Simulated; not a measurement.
# Stack of 1T-CaBr2 under 1T-CdI2, shifted by two thirds of the diagonal in a perpendicular field

What dipole does a perpendicular field induce in the stack of 1T-CaBr2 under 1T-CdI2, shifted by two thirds of the diagonal, and does the gap follow? A positive field points along +c.

Method: plane-wave DFT, PBE-D3(BJ), built-in PAW.

## Step 1: Starting point

The cell holds 6 atoms: 2 Br, 1 Ca, 2 I and 1 Cd. Cell: a = 4.300 Å, b = 4.300 Å, c = 48.397 Å, α = 90.0°, β = 90.0°, γ = 120.0°. Regions: layer 1: 1T-CaBr2, 3 atoms (2 Br and 1 Ca); layer 2: 1T-CdI2, 3 atoms (2 I and 1 Cd). Vacuum lies along c.

## Step 2: Relaxing the slab

The starting cell is a guess, so the in-plane lattice and the atoms are relaxed first, with the slab cut off from its images along the normal.

File input.yaml:

```yaml
crystal:
  lattice:
    - [4.3, 0.0, 0.0]
    - [-2.15, 3.7239092363, 0.0]
    - [0.0, 0.0, 48.3968577032]
  atoms:
    - { symbol: Br, position: [0.6666666667, 0.3333333333, 0.4101505953] }
    - { symbol: Ca, position: [0.0, 0.0, 0.4413915187] }
    - { symbol: Br, position: [0.3333333333, 0.6666666667, 0.472632442] }
    - { symbol: I, position: [0.3333333333, 0.6666666667, 0.5397855622] }
    - { symbol: Cd, position: [0.6666666667, 0.3333333333, 0.5648174834] }
    - { symbol: I, position: [0.0, 0.0, 0.5898494047] }
  periodic: [true, true, false]
kpoints:
  mp_grid: { grid: [12, 12, 1] }
hamiltonian:
  xc: pbe
  dispersion: d3bj
scf:
  occupations: { method: fermi_dirac, width: 0.05 }
  convergence: { dr2_threshold: 1.0e-09 }
relax:
  f_tol: 0.004
  max_steps: 90
  cell: {}
output:
  write_potential: true
  write_density: true
  volumetric_format: npy
```

The run is started by

```bash
> dft run input.yaml --threads 4 --pin off --max-ram 6144MiB --backend cpu --events-out ev --progress --plain --runs-dir out
```

Numbers of over 12 decimals in the logs are rounded to 6 here.

What it wrote:

```text
Warning: relax.cell: scf.convergence.dr2_threshold = 1e-9 eV is looser than the 1.71638221065e-10 eV advised for a relaxation that steers and ends on the stress (1e-10 eV for each atom of the cell: 6, times the square of relax.cell.stress_2d_tol = 0.05 N/m over 18.7 Å (the atoms' height at the walk's start and 5 Å past either face), 2.674e-2 GPa, over a crystal's default 0.05). What an SCF threshold leaves in a stress goes as its square root, and in the free energy as the threshold itself, and one threshold admits the most on a small cell: [figures from the program's tests cut] Set scf.convergence.dr2_threshold to 1.71638221065e-10 eV or tighter. [rest of the remark cut]
Engine: dft, x86_64-unknown-linux-gnu
Pseudopotentials: kind: paw
Pseudopotential: Br, paw, valence charge 7, recommended cutoff 420 eV (normal), Br.paw
Pseudopotential: Ca, paw, valence charge 10, recommended cutoff 420 eV (normal), Ca.paw
Pseudopotential: I, paw, valence charge 17, recommended cutoff 420 eV (normal), I.paw
Pseudopotential: Cd, paw, valence charge 20, recommended cutoff 420 eV (normal), Cd.paw
Functional definition: PBE
  parameter kappa = 0.804
  parameter beta = 0.066725
  exchange = pbe_x(kappa = kappa, mu = beta*pi^2/3)
  correlation = pbe_c(beta = beta)
Crystal: 6 atoms, lattice volume = 774.970 Å³
Basis set: ecut = 420 eV, 15071 PW (Γ), exchange–correlation on 60×60×648 points (8 copies of the dense FFT grid, shifted against one another)
Bands: 47, of which v1, the nominal top of the filled ones, is band 39 counted from 1 (38 counted from 0)
Symmetry: 6 space group operations
Space group: P3m1 (ITA 156), of the structure as read, at distance tolerance 9.2e-5 Å
k-points: 19 of 144 (time reversal used)
Non-local potential: Br, projectors of the file, l = 0: 2, l = 1: 2, l = 2: 2
Non-local potential: Ca, projectors of the file, l = 0: 3, l = 1: 2, l = 2: 2
Non-local potential: I, projectors of the file, l = 0: 2, l = 1: 2, l = 2: 2, l = 3: 2
Non-local potential: Cd, projectors of the file, l = 0: 3, l = 1: 2, l = 2: 2, l = 3: 1
PAW form: soft (Blöchl's): semilocal exchange-correlation on the pseudo side does not see the compensation charge
PAW one-centre angular grid: Br, 110 points (default); XC on 64 Gauss nodes
PAW one-centre angular grid: Ca, 110 points (default); XC on 64 Gauss nodes
PAW one-centre angular grid: I, 590 points (default); XC on 64 Gauss nodes
PAW one-centre angular grid: Cd, 590 points (default); XC on 64 Gauss nodes
Initial density: superposition of atomic densities (neutral atoms: chi_scale 0, normalization atom), corrected by the library's trained network
Initial wavefunctions: pseudopotential atomic-orbital guess
Functional: x = pbe(κ = 0.804, μ = 0.219515), c = pbe(β = 0.066725)
SCF iter   1: F=—  HF=-30671.049351 eV  |F-HF|=—  |Δ(HF+E_count)|=         —  Δρ=6.94e-4  dr2=8.36e-3  ethr=1.77e-3  ⟨swp⟩=24.6  Hψ=7592  notcnv=0  defer=12
preconditioner: auto → Resta (q_TF=auto, 1.861 Å⁻¹)  ε∞=1.7  [insulator: Δε(μ)=2.584 eV  Ē_g=10.607 eV  σ=0.050 eV  W_gap=1.00  n_scr=106 (ndim 8)  ℏωp=8.6 eV  f_vac=0.746  D(μ)=0.00/eV (n_scr^D=0)  ε∞_Penn≈1.7  vacuum switching on, ρ_ref=8.2e-3 e/Å³]
SCF iter   2: F=—  HF=-30671.054130 eV  |F-HF|=—  |Δ(HF+E_count)|=   4.78e-3  Δρ=3.72e-4  dr2=2.47e-3  ethr=1.07e-5  ⟨swp⟩=3.8  Hψ=2549  notcnv=0  defer=35
SCF iter   3: F=—  HF=-30671.054043 eV  |F-HF|=—  |Δ(HF+E_count)|=   8.69e-5  Δρ=1.98e-4  dr2=5.17e-4  ethr=3.17e-6  ⟨swp⟩=3.5  Hψ=1666  notcnv=0  defer=35
SCF iter   4: F=—  HF=-30671.054201 eV  |F-HF|=—  |Δ(HF+E_count)|=   1.58e-4  Δρ=9.09e-5  dr2=8.20e-5  ethr=6.63e-7  ⟨swp⟩=3.6  Hψ=1870  notcnv=0  defer=35
SCF iter   5: F=—  HF=-30671.054244 eV  |F-HF|=—  |Δ(HF+E_count)|=   4.31e-5  Δρ=2.77e-5  dr2=5.37e-6  ethr=1.05e-7  ⟨swp⟩=3.5  Hψ=1684  notcnv=0  defer=35
SCF iter   6: F=—  HF=-30671.054085 eV  |F-HF|=—  |Δ(HF+E_count)|=   1.59e-4  Δρ=1.01e-5  dr2=8.30e-7  ethr=6.89e-9  ⟨swp⟩=2.9  Hψ=1741  notcnv=0  defer=38
SCF iter   7: F=—  HF=-30671.054086 eV  |F-HF|=—  |Δ(HF+E_count)|=   9.61e-7  Δρ=2.82e-6  dr2=1.11e-7  ethr=1.06e-9  ⟨swp⟩=3.1  Hψ=1506  notcnv=0  defer=38
SCF iter   8: F=—  HF=-30671.054086 eV  |F-HF|=—  |Δ(HF+E_count)|=   5.04e-8  Δρ=1.17e-6  dr2=1.43e-8  ethr=1.43e-10  ⟨swp⟩=3.1  Hψ=1633  notcnv=0  defer=38
SCF iter   9: F=—  HF=-30671.054086 eV  |F-HF|=—  |Δ(HF+E_count)|=   2.80e-8  Δρ=3.59e-7  dr2=1.14e-9  ethr=1.83e-11  ⟨swp⟩=2.7  Hψ=1461  notcnv=0  defer=38
SCF iter  10: F=-30671.054086 eV  HF=-30671.054086 eV  |F-HF|=1.25e-9  |Δ(HF+E_count)|=   4.74e-9  Δρ=1.17e-7  dr2=8.73e-11  ethr=1.28e-12  ⟨swp⟩=12.1  Hψ=6387  notcnv=0
SCF 1 converged in 10 iterations: F = -30671.054086 eV  dr2 = 8.73e-11
  greatest PAW one-centre occupation: 1.000 electrons in one spin orbital (limit 2), on the Cd atom at site 4 (counted from 0), in its partial waves of l = 0
relax step   1: F+E_penalty+E_count = -30671.05408627 eV  Δ(F+E_penalty+E_count) = +0.000e0 eV  max|allowed force component| = 3.370e0 eV/Å  Δτ_max = 0.0000 Å  P = +8.109 N/m  Ω = 774.970 Å³  fix = [c, alpha, beta]  reactions: c +0.000 N/m  (10 SCF iters, accepted)
Crystal: 6 atoms, lattice volume = 782.903 Å³
Basis set: ecut = 420 eV, 15311 PW (Γ), exchange–correlation on 60×60×648 points (8 copies of the dense FFT grid, shifted against one another)
Initial density: handed on by an earlier stage of this run
Initial wavefunctions: those handed on with the density
iter 1 solved again at ethr=2.47e-5 eV; its pass at ethr=3.10e-3 eV (dr2=1.93e-2 eV) is discarded
SCF iter   1: F=—  HF=-30671.902059 eV  |F-HF|=—  |Δ(HF+E_count)|=         —  Δρ=1.59e-3  dr2=1.79e-2  ethr=2.47e-5  ⟨swp⟩=4.4  Hψ=6461  notcnv=0
preconditioner: auto → Resta (q_TF=auto, 1.858 Å⁻¹)  ε∞=1.7  [insulator: Δε(μ)=2.502 eV  Ē_g=10.449 eV  σ=0.050 eV  W_gap=1.00  n_scr=106 (ndim 8)  ℏωp=8.6 eV  f_vac=0.742  D(μ)=0.00/eV (n_scr^D=0)  ε∞_Penn≈1.7  vacuum switching on, ρ_ref=7.9e-3 e/Å³]
SCF iter   2: F=—  HF=-30671.899983 eV  |F-HF|=—  |Δ(HF+E_count)|=   2.08e-3  Δρ=7.86e-4  dr2=4.59e-3  ethr=2.29e-5  ⟨swp⟩=3.8  Hψ=1510  notcnv=0  defer=1
SCF iter   3: F=—  HF=-30671.899932 eV  |F-HF|=—  |Δ(HF+E_count)|=   5.10e-5  Δρ=3.82e-4  dr2=2.13e-3  ethr=5.89e-6  ⟨swp⟩=3.2  Hψ=1700  notcnv=0  defer=1
SCF iter   4: F=—  HF=-30671.899823 eV  |F-HF|=—  |Δ(HF+E_count)|=   1.10e-4  Δρ=1.02e-4  dr2=1.72e-4  ethr=2.74e-6  ⟨swp⟩=3.3  Hψ=1483  notcnv=0  defer=1
SCF iter   5: F=—  HF=-30671.899798 eV  |F-HF|=—  |Δ(HF+E_count)|=   2.49e-5  Δρ=4.32e-5  dr2=8.60e-6  ethr=2.21e-7  ⟨swp⟩=3.1  Hψ=1555  notcnv=0  defer=1
[...]
[... from here on, the SCF cycles and remarks between the steps are left out ...]
relax step   4: F+E_penalty+E_count = -30672.56628761 eV  Δ(F+E_penalty+E_count) = -2.355e-1 eV  max|allowed force component| = 4.354e-1 eV/Å  Δτ_max = 0.1946 Å  P = +0.187 N/m  Ω = 785.108 Å³  energy of the carried Pulay correction = -3.441e-4 eV  fix = [c, alpha, beta]  reactions: c +0.000 N/m  (10 SCF iters, accepted)
relax step   5: F+E_penalty+E_count = -30672.71190056 eV  Δ(F+E_penalty+E_count) = -1.456e-1 eV  max|allowed force component| = 1.904e-1 eV/Å  Δτ_max = 0.1927 Å  P = -0.545 N/m  Ω = 778.266 Å³  energy of the carried Pulay correction = -1.123e-4 eV  fix = [c, alpha, beta]  reactions: c -0.000 N/m  (10 SCF iters, accepted)
relax step   6: F+E_penalty+E_count = -30672.80195772 eV  Δ(F+E_penalty+E_count) = -9.006e-2 eV  max|allowed force component| = 9.138e-2 eV/Å  Δτ_max = 0.2000 Å  P = -0.464 N/m  Ω = 762.670 Å³  energy of the carried Pulay correction = +4.235e-4 eV  fix = [c, alpha, beta]  reactions: c -0.000 N/m  (10 SCF iters, accepted)
relax step   7: F+E_penalty+E_count = -30672.82575551 eV  Δ(F+E_penalty+E_count) = -2.380e-2 eV  max|allowed force component| = 8.652e-2 eV/Å  Δτ_max = 0.1332 Å  P = -0.157 N/m  Ω = 749.695 Å³  energy of the carried Pulay correction = +8.776e-4 eV  fix = [c, alpha, beta]  reactions: c -0.000 N/m  (10 SCF iters, accepted)
relax step   8: F+E_penalty+E_count = -30672.83101919 eV  Δ(F+E_penalty+E_count) = -5.264e-3 eV  max|allowed force component| = 1.698e-2 eV/Å  Δτ_max = 0.0716 Å  P = +0.050 N/m  Ω = 748.037 Å³  energy of the carried Pulay correction = +9.363e-4 eV  fix = [c, alpha, beta]  reactions: c +0.000 N/m  (9 SCF iters, accepted)
relax step   9: F+E_penalty+E_count = -30672.83131843 eV  Δ(F+E_penalty+E_count) = -2.992e-4 eV  max|allowed force component| = 2.783e-3 eV/Å  Δτ_max = 0.0186 Å  P = +0.003 N/m  Ω = 747.884 Å³  energy of the carried Pulay correction = +9.417e-4 eV  fix = [c, alpha, beta]  reactions: c +0.000 N/m  (8 SCF iters, accepted)
relax step  10: F+E_penalty+E_count = -30672.83134761 eV  Δ(F+E_penalty+E_count) = -2.918e-5 eV  max|allowed force component| = 1.423e-3 eV/Å  Δτ_max = 0.0074 Å  P = -0.006 N/m  Ω = 747.844 Å³  energy of the carried Pulay correction = +9.431e-4 eV  fix = [c, alpha, beta]  reactions: c +0.000 N/m  (7 SCF iters, accepted)
Initial wavefunctions: pseudopotential atomic-orbital guess (no wavefunctions were taken with the density)
iter 1 solved again at ethr=7.30e-7 eV; its pass at ethr=3.10e-3 eV (dr2=5.69e-4 eV) is discarded
SCF iter   1: F=—  HF=-30672.830617 eV  |F-HF|=—  |Δ(HF+E_count)|=         —  Δρ=2.35e-5  dr2=6.86e-7  ethr=7.30e-7  ⟨swp⟩=5.5  Hψ=10452  notcnv=0  defer=1
eigensolver tolerance schedule: the retry pair's looser diagonalisation over-reported the residual by 828.74 of it (diagonalisation noise at 0.24 of the residual, at the tolerance the schedule requests for it); recorded, not acted on — ethr = c·dr2/N_el stays at c = 1.0e-1
SCF iter   2: F=—  HF=-30672.830456 eV  |F-HF|=—  |Δ(HF+E_count)|=   1.61e-4  Δρ=1.07e-5  dr2=1.77e-7  ethr=8.80e-10  ⟨swp⟩=4.3  Hψ=2508  notcnv=0
SCF iter   3: F=—  HF=-30672.830456 eV  |F-HF|=—  |Δ(HF+E_count)|=   1.88e-7  Δρ=3.34e-6  dr2=2.52e-8  ethr=2.27e-10  ⟨swp⟩=2.7  Hψ=1609  notcnv=0
SCF iter   4: F=—  HF=-30672.830456 eV  |F-HF|=—  |Δ(HF+E_count)|=   1.29e-8  Δρ=5.63e-7  dr2=6.13e-9  ethr=3.23e-11  ⟨swp⟩=2.7  Hψ=1794  notcnv=0
SCF iter   5: F=-30672.830456 eV  HF=-30672.830456 eV  |F-HF|=3.82e-10  |Δ(HF+E_count)|=  3.42e-10  Δρ=2.97e-7  dr2=9.05e-10  ethr=1.28e-12  ⟨swp⟩=17.0  Hψ=7908  notcnv=0
SCF 11 converged in 5 iterations: F = -30672.830456 eV  dr2 = 9.05e-10
relax step  11: F+E_penalty+E_count = -30672.83045634 eV  Δ(F+E_penalty+E_count) = +8.913e-4 eV  max|allowed force component| = 1.363e-3 eV/Å  Δτ_max = 0.0000 Å  P = -0.007 N/m  Ω = 747.844 Å³  fix = [c, alpha, beta]  reactions: c +0.000 N/m  stress off target by 6.52e-3 N/m on what of the cell is left free  SCF on the basis re-selected at this cell (its energy is not comparable with the rows above)  (5 SCF iters)
basis re-selected at this cell: Δ(F+E_penalty+E_count) = +8.913e-4 eV, ΔP = -0.001 N/m vs the last step (what re-selecting the basis moved, of the pressure what is left beyond the Pulay correction that the steps carried, after the strain that the cell walked since its last selection, with what the two solves' SCF thresholds leave and, on support functions, any second-order correction that the steps lacked; it is no m [...]
WARN: The output density's exchange-correlation potential varies sharply where the density is thin. Do not read a vacuum level from v_tot or v_xc, or from such a field of the output density. On a cell that repeats whose density bears no net charge and no dipole along the vacuum's axis use v_es (v_loc + v_h of the components); under efield.dipole_correction with no amplitude use v_es + v_field, which holds any externa [...]
SCF converged after 5 iterations
Free energy (F): -30672.830456 eV
Harris-Foulkes:  -30672.830456 eV  (|F-HF|=3.82e-10)
Internal energy: -30672.830456 eV  (E = F + TS)
E sigma→0 (E₀):  -30672.830456 eV
Fermi energy:    -4.997759 eV
--- Per-component energies (eV) ---
  E_band       = -2367.765532
  E_kinetic    = 1427.394858
  E_local      = -295017.996764  (includes V_loc(G=0)·N_el)
  E_nonlocal   = 56.882926
  E_hartree    = 146742.697900
  E_xc         = -1099.349011
  E_vxc        = -857.293405  (∫ρ·V_xc dr)
  E_paw        = -19068.136074  (= ΣΔE_a)
  E_vpaw       = -1462.152217  (= ΣTr[D̂ρ^β])
  E_aug_tail   = 0.000014  (compensation charges beyond the density's cutoff)
  E_ewald      = 136287.085282
  E_disp       = -1.409588  (pairwise vdW)
  E_smearing   = -0.000000  (= −TS)
  E_closure    = -0.000000  (closes the sum)
  Σ components = -30672.830456   (vs F -30672.830456, Δ=0.00e0)
--- Forces (eV/Å), atoms counted from 1 ---
  atom   1  Br    -0.00000000    -0.00000000    -0.00046603
  atom   2  Ca     0.00000000     0.00000000     0.00024892
  atom   3  Br     0.00000000     0.00000000    -0.00016577
  atom   4  I      0.00000000     0.00000000     0.00077550
  atom   5  Cd     0.00000000     0.00000000     0.00097012
  atom   6  I     -0.00000000    -0.00000000    -0.00136248
  max |Σ_I F_I| component: 2.63e-7 eV/Å
--- 2D stress c σ (N/m, compression-positive) ---
       -0.006523       0.000000       0.000000
        0.000000      -0.006523       0.000000
        0.000000       0.000000       0.000000
  P = ½ c Tr σ = -0.0065 N/m
--- Band table (eV; the first three rows and the last of 19) ---
  k-point 0: bands = [... 35 lower, -6.5211, -6.5211, -6.2389, -6.2389, -3.3353, -2.2047, -1.8637 (-1.8637°), -1.8637 (-1.8637°), ... 4 higher]
  k-point 1: bands = [... 35 lower, -6.8213, -6.6199, -6.4567, -6.2388, -3.1299, -2.0539, -1.8890 (-1.8890°), -1.7894 (-1.7894°), ... 4 higher]
  k-point 2: bands = [... 35 lower, -7.0282, -6.9146, -6.8452, -6.2706, -2.8560, -2.1418, -1.5900 (-1.5900°), -1.5088 (-1.5088°), ... 4 higher]
  k-point 18: bands = [... 35 lower, -8.1595, -8.1369, -6.9064, -6.8576, -3.2027, -1.5712, -1.4094, -1.4090, ... 4 higher]
  ° read free of the cell's end (the report's vacuum.weakly_bound_levels)
--- Relaxed structure (10 steps of the walk, 10 accepted, 1 SCFs on fresh bases) ---
  F+E_penalty+E_count = -30672.83045634 eV   max|allowed force component| = 1.363e-3 eV/Å   (the final SCF, on the basis selected at the relaxed cell)
  cell:  # Å, volume = 747.8438 Å³
    - [4.224074, 0, 0.0]
    - [-2.112037, 3.658156, 0.0]
    - [0.0, 0.0, 48.3968577032]
  atoms:
    - { symbol: Br, position: [0.666667, 0.333333, 0.395286] }
    - { symbol: Ca, position: [0, 0, 0.427807] }
    - { symbol: Br, position: [0.333333, 0.666667, 0.460243] }
    - { symbol: I, position: [0.333333, 0.666667, 0.542386] }
    - { symbol: Cd, position: [0.666667, 0.333333, 0.578417] }
    - { symbol: I, position: [0, 0, 0.614487] }
```

Elapsed: 7.4 min, on 4 threads of Intel Xeon at 2.50GHz (Skylake/Cascade Lake), shared host; peak memory 1.5 GiB; 26 min of CPU time.

Step by step:

| step | energy less that of the first step (eV) | largest force component (eV/Å) | volume (Å³) |
| --- | --- | --- | --- |
| 1 | 0.0000 | 3.3697 | 774.97 |
| 2 | -0.8455 | 1.8910 | 782.90 |
| 3 | -1.2767 | 1.0114 | 785.85 |
| 4 | -1.5122 | 0.4354 | 785.11 |
| 5 | -1.6578 | 0.1904 | 778.27 |
| 6 | -1.7479 | 0.0914 | 762.67 |
| 7 | -1.7717 | 0.0865 | 749.70 |
| 8 | -1.7769 | 0.0170 | 748.04 |
| 9 | -1.7772 | 0.0028 | 747.88 |
| 10 | -1.7773 | 0.0014 | 747.84 |
| 11* | -1.7764 | 0.0014 | 747.84 |

Relaxation steps marked * repeat the geometry before them on a plane-wave basis chosen anew for their cell, so energy and pressure can jump there.

The run keeps the 6 symmetry operations that it works with, so distortions that break them were not tested.

| cell as run | before | after | change |
| --- | --- | --- | --- |
| a (Å) | 4.300 | 4.224 | -1.8 % |
| b (Å) | 4.300 | 4.224 | -1.8 % |

The atoms that moved most (Å, along periodic axes as changes of fractional coordinates times the final cell, across vacuum about the mean position):

| atom | dx | dy | dz | length |
| --- | --- | --- | --- | --- |
| I6 | 0.000 | 0.000 | 1.192 | 1.192 |
| Br1 | 0.000 | 0.000 | -0.719 | 0.719 |
| Cd5 | 0.000 | 0.000 | 0.658 | 0.658 |
| Ca2 | 0.000 | 0.000 | -0.657 | 0.657 |
| Br3 | 0.000 | 0.000 | -0.600 | 0.600 |
| I4 | 0.000 | 0.000 | 0.126 | 0.126 |

Final coordinates:

```xyz
6
Lattice="4.2241 0.0000 0.0000 -2.1120 3.6582 0.0000 0.0000 0.0000 48.3969" Properties=species:S:1:pos:R:3
Br    2.1120    1.2194   19.1306
Ca    0.0000    0.0000   20.7045
Br    0.0000    2.4388   22.2743
I     0.0000    2.4388   26.2498
Cd    2.1120    1.2194   27.9936
I     0.0000    0.0000   29.7392
```

Numbers from this step:

| Quantity | Value |
| --- | --- |
| gap on the k-mesh | 2.422 eV |

The lattice constant a goes from 4.300 to 4.224 Å.

(Part 1 of 2 ends here.)

[Logs are printed without paths, hosts, clocks, repeated set-up lines and the standing remarks that a program may print on its own settings, such as how far it seeks lower states.]

[Hosts, paths, dates, database ids (printed as entryN), source tags and the programs' standing remarks are cut or masked in the printed files.]

[Maps of the electrostatic potential energy from the program leave out the sawtooth potential of an applied field or a dipole correction, so their vacuum need not be flat; planar profiles and work functions include it.]
